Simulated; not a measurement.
# Is the response still linear at 0.5 V/Å? 1T-SnS2 under H-SiSi-Cl chair, AB

The dipole of a slab grows in proportion to a weak field along its normal. Does the weak-field slope carry to a strong field?

**Method.** Plane waves with PAW datasets (the program's set soft_2), PBE-D3(BJ); atoms held at their relaxed places, 18 Å of vacuum, dipole correction, cell area 12.30 Å², 18×18 k-points, smearing 0.05 eV. Without field the slab has a gap of 0.50 eV.

```
  run  field (V/Å)  dipole (e·Å)
run 1        −0.10       0.01914
run 2         0.00       0.08358
run 3         0.10       0.14889
run 4         0.50             ?
```

Q: Estimate the withheld value from the rows shown.

A least-squares line through the 3 rows shown has slope 0.648750 and intercept 0.083870; no row lies more than 0.00029 e·Å off it. A perfect conductor with that slope would be 180.95 × 0.64875 / 12.30 = 9.54 Å thick. At 0.50 it gives 0.648750 × 0.50 + 0.083870 = 0.40824 e·Å, beyond the rows fitted. Rounding and scatter of the rows alone allow about ±0.00145 e·Å there.

The run itself gives 0.43079 e·Å: a miss of +0.02255 e·Å. That is 6.9 % of the induced dipole, a departure from the straight line; meanwhile the gap has gone from 0.50 eV to under 0.05 eV.

Caveats: Ions are held, so this is the electronic response. Of the series that stay linear within 1 %, this collection keeps about one in seven, and it keeps all that bend.

Wall times in the study that this comes from, which may hold more runs than are used here (Si2SnHS2Cl, 7 atoms, cutoff 420 eV), all on 4 threads of Arm Neoverse V2, shared host:

| run | level | k-mesh | runs | wall time |
| --- | --- | --- | --- | --- |
| cell relaxation | PBE-D3(BJ) | 12×12×1 | 1 | 89 s |
| SCF, bands and DOS | PBE-D3(BJ) | 18×18×1 | 2 | 33 to 34 s each |
| SCF and bands | PBE-D3(BJ) | 18×18×1 | 3 | 17 to 19 s each |
| SCF and bands | PBE, spin-orbit | 12×12×1 | 2 | 58 to 76 s each |

[Logs are printed without paths, hosts, clocks, repeated set-up lines and the standing remarks that a program may print on its own settings, such as how far it seeks lower states.]
